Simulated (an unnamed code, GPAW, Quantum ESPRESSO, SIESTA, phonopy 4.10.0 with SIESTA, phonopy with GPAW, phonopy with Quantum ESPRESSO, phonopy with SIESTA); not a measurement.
# SrTiTe3 (Pm-3m): zone-centre modes from displaced atoms, part 3 of 3

Wanted: relaxed cell and Γ modes of SrTiTe3 (Pm-3m), from more than one program.

Quantum ESPRESSO 7.5; DFT LDA, scalar-relativistic, plane waves, JTH PAW pseudopotentials (first level; the others are named where they enter).

So far, highest optical zone-centre mode (no LO-TO term) (cm⁻¹): step 5 (force constants by phonopy, Quantum ESPRESSO LDA (own cell)) 236; step 8 (force constants by phonopy, GPAW LDA (own cell)) 234.

The structure was built from a prototype and need not be the compound's stable phase.

## 11. From forces to phonons, SIESTA LDA TZP

Level of this step: DFT LDA, numerical atomic orbitals (TZP), PseudoDojo norm-conserving pseudopotentials converted to PSML (phonopy 4.10.0 with SIESTA).

Contents of phonons.py:

```python
import numpy as np
import phonopy

ph = phonopy.load('phonopy_disp.yaml', produce_fc=False, is_nac=False)
f = np.load('forces.npy')
ph.forces = f - f.mean(axis=1, keepdims=True)
ph.produce_force_constants()
ph.symmetrize_force_constants()
ph.run_qpoints([[0, 0, 0]])
print('THz', np.round(ph.qpoints.frequencies[0], 3))
ph.set_irreps([0, 0, 0], degeneracy_tolerance=0.05)
ph.show_irreps()
```

The run is started by

```sh
python phonons.py
```

Log:

```text
THz [-1.391 -1.391 -1.391 -0.66  -0.66  -0.66  -0.    -0.     0.     1.511
  1.511  1.511  7.14   7.14   7.14 ]

-------------------------------
  Irreducible representations
-------------------------------
q-point: [0. 0. 0.]
Point group: m-3m
Point group at q-point: m-3m

Original rotation matrices:

     1         2         3         4         5         6
 --------  --------  --------  --------  --------  --------
  1  0  0  -1  0  0   0 -1  0   0  1  0  -1  0  0   1  0  0
  0  1  0   0 -1  0   1  0  0  -1  0  0   0 -1  0   0  1  0
  0  0  1   0  0 -1   0  0  1   0  0 -1   0  0  1   0  0 -1

     7         8         9        10        11        12
 --------  --------  --------  --------  --------  --------
[...]
13        14        15        16        17        18
 --------  --------  --------  --------  --------  --------
[...]
37        38        39        40        41        42
[...]
43        44        45        46        47        48
[...]
Transformation matrix:

 1.000  0.000  0.000
 0.000  1.000  0.000
[...]
C2        sgd       C3        S6        C4        S4
[...]
C3        S6        C2        sgd       C3        S6
[...]
C4        S4        C3        S6        C4        S4
[...]
C3        S6        C2        sgd       C3        S6
 --------  --------  --------  --------  --------  --------
[...]
C2        sgd       C3        S6        C4        S4
 --------  --------  --------  --------  --------  --------
[...]
0  0 -1   0  0  1   0  0 -1   0  0  1   0  0 -1   0  0  1
  0 -1  0   0  1  0  -1  0  0   1  0  0   0  1  0   0 -1  0

Character table:

  1 (  -1.391): T1u
    ( 3,   0.0) ( 3, 180.0) ( 1,   0.0) ( 1, 180.0) ( 1, 180.0) ( 1,   0.0)
    ( 1,   0.0) ( 1, 180.0) ( 1, 180.0) ( 1,   0.0) ( 1, 180.0) ( 1,   0.0)
    ( 1, 180.0) ( 1,   0.0) ( 1, 180.0) ( 1,   0.0) ( 0,   0.0) ( 0,   0.0)
[...]
4 (  -0.660): T2u
[...]
7 (  -0.000): T1u
[...]
10 (   1.511): T1u
[...]
13 (   7.140): T1u
[...]
( 0,   0.0) ( 0,   0.0) ( 1, 180.0) ( 1,   0.0) ( 0,   0.0) ( 0,   0.0)
    ( 1, 180.0) ( 1,   0.0) ( 0,   0.0) ( 0,   0.0) ( 1,   0.0) ( 1, 180.0)
```

Numbers from this step:

```yaml
highest_optical_zone_centre_mode_no_lo_to_term: 238.2 cm⁻¹
lowest_optical_zone_centre_mode: -46.4 cm⁻¹
```

No LO-TO term; unit eigenvectors of the mass-weighted matrix. The modes at Γ (shares of kinetic energy by element, %) (negative means imaginary):

```
mode  frequency (cm⁻¹)  symmetry  Sr %  Ti %  Te %
   1             -46.4       T1u    15    42    43
   2             -46.4       T1u    15    42    43
   3             -46.4       T1u    15    42    43
   4             -22.0       T2u     0     0   100
   5             -22.0       T2u     0     0   100
   6             -22.0       T2u     0     0   100
   7               0.0       T1u    17     9    74
   8               0.0       T1u    17     9    74
   9               0.0       T1u    17     9    74
  10              50.4       T1u    68     2    30
  11              50.4       T1u    68     2    30
  12              50.4       T1u    68     2    30
  13             238.2       T1u     0    47    53
  14             238.2       T1u     0    47    53
  15             238.2       T1u     0    47    53
```

The highest optical mode goes from 236.0 cm⁻¹ in the first level to 238.2 cm⁻¹ in the same cell.

## 12. Side by side: Quantum ESPRESSO LDA JTH PAW 40 (own cell) and SIESTA LDA TZP

Numbers from this step:

* root-mean-square difference: 41.73 cm⁻¹
* largest difference: 81.77 cm⁻¹

Optical modes, paired by symmetry label. Frequencies side by side, by row:

```
q (reciprocal lattice)  mode  Quantum ESPRESSO LDA JTH PAW 40 (own cell) (cm⁻¹)  SIESTA LDA TZP (cm⁻¹)
                 0 0 0     1                                             -45.12                  -46.4
                 0 0 0     2                                             -45.12                  -46.4
                 0 0 0     3                                             -45.12                  -46.4
                 0 0 0     4                                             -38.49                 -22.01
                 0 0 0     5                                             -38.49                 -22.01
                 0 0 0     6                                             -38.49                 -22.01
                 0 0 0     7                                             -31.36                  50.41
                 0 0 0     8                                             -31.36                  50.41
                 0 0 0     9                                             -31.36                  50.41
                 0 0 0    13                                                236                  238.2
                 0 0 0    14                                                236                  238.2
                 0 0 0    15                                                236                  238.2
```

The largest difference on the solved modes is 81.8 cm⁻¹, 35 % of the first level's highest frequency, on a mode that goes from 31i to 50 cm⁻¹.

## 13. All levels side by side

Results are set side by side.

Optical modes at the zone centre, no LO-TO term. Levels:

```
                                     level  volume (Å³/atom)  highest (cm⁻¹)  median (cm⁻¹)  lowest optical (cm⁻¹)  imaginary modes
Quantum ESPRESSO LDA JTH PAW 40 (own cell)             29.95             236          -34.9                  -45.1                9
                   GPAW LDA 600 (own cell)             29.77             234            -34                  -44.4                9
                            SIESTA LDA TZP             29.95           238.2           14.2                  -46.4                6
```

The highest mode spans 234.0 to 238.2 cm⁻¹ over the rows.

## 14. Outcome

```
space group after relaxation                                                : Pm-3m
highest and lowest optical mode, Quantum ESPRESSO LDA JTH PAW 40 (own cell) : 236 and -45 cm⁻¹
highest and lowest optical mode, GPAW LDA 600 (own cell)                    : 234 and -44 cm⁻¹
highest and lowest optical mode, SIESTA LDA TZP                             : 238 and -46 cm⁻¹
highest optical zone-centre mode (no LO-TO term) (first level)              : 236.0 cm⁻¹
```

In words: With Quantum ESPRESSO LDA the optical modes of SrTiTe3 at the zone centre run from 45i to 236 cm⁻¹, so the structure is a saddle point at this level. In the first level's cell, SIESTA LDA TZP misses Quantum ESPRESSO LDA JTH PAW 40 by 18 % of its highest frequency (root mean square). Each in its own relaxed cell, GPAW LDA 600 misses Quantum ESPRESSO LDA JTH PAW 40 by 0.53 % of its highest frequency (root mean square). GPAW LDA 600 (own cell) and SIESTA LDA TZP stand 17 % apart by the same measure. Imaginary modes count as negative numbers here; near zero a small change of the force constants moves a frequency far, so these shares overstate differences in soft modes and another measure could rank the levels otherwise. Where modes are paired by rank, a crossing of modes can hide larger changes than these shares show. Every level has imaginary modes at the zone centre, so this structure is a saddle point. These are harmonic frequencies at zero temperature: anharmonic shifts and linewidths and thermal expansion are left out. Spin-orbit coupling is left out, which can matter for the heavy elements here. In a metal the frequencies hang on the k mesh and the smearing, most of all near Kohn anomalies. The unnamed code's run uses PAW files made for PBE under another functional. The structure is a hypothetical one, built on a prototype. The electrons are smeared by 0.1 eV in the forces, which acts like an electron temperature; in a metal or semimetal, modes can move by several per cent with it and with the k mesh.

Measured cost of this study's runs, whether or not they are used above (LDA, SrTiTe3, 5 atoms), on shared hosts:

| program | run | k-mesh | cutoff | basis | supercell | hardware | wall time |
| --- | --- | --- | --- | --- | --- | --- | --- |
| unnamed code | SCF | 4×4×4 | 420 eV | – | – | 4 threads of Arm Neoverse V1 | 2 s |

[Host names and launcher messages were left out of these logs when they were recorded.]

[Logs are printed without paths, hosts, clocks, repeated set-up lines and the standing remarks that a program may print on its own settings, such as how far it seeks lower states.]

[Hosts, paths, dates, database ids (printed as entryN), source tags and the programs' standing remarks are cut or masked in the printed files.]
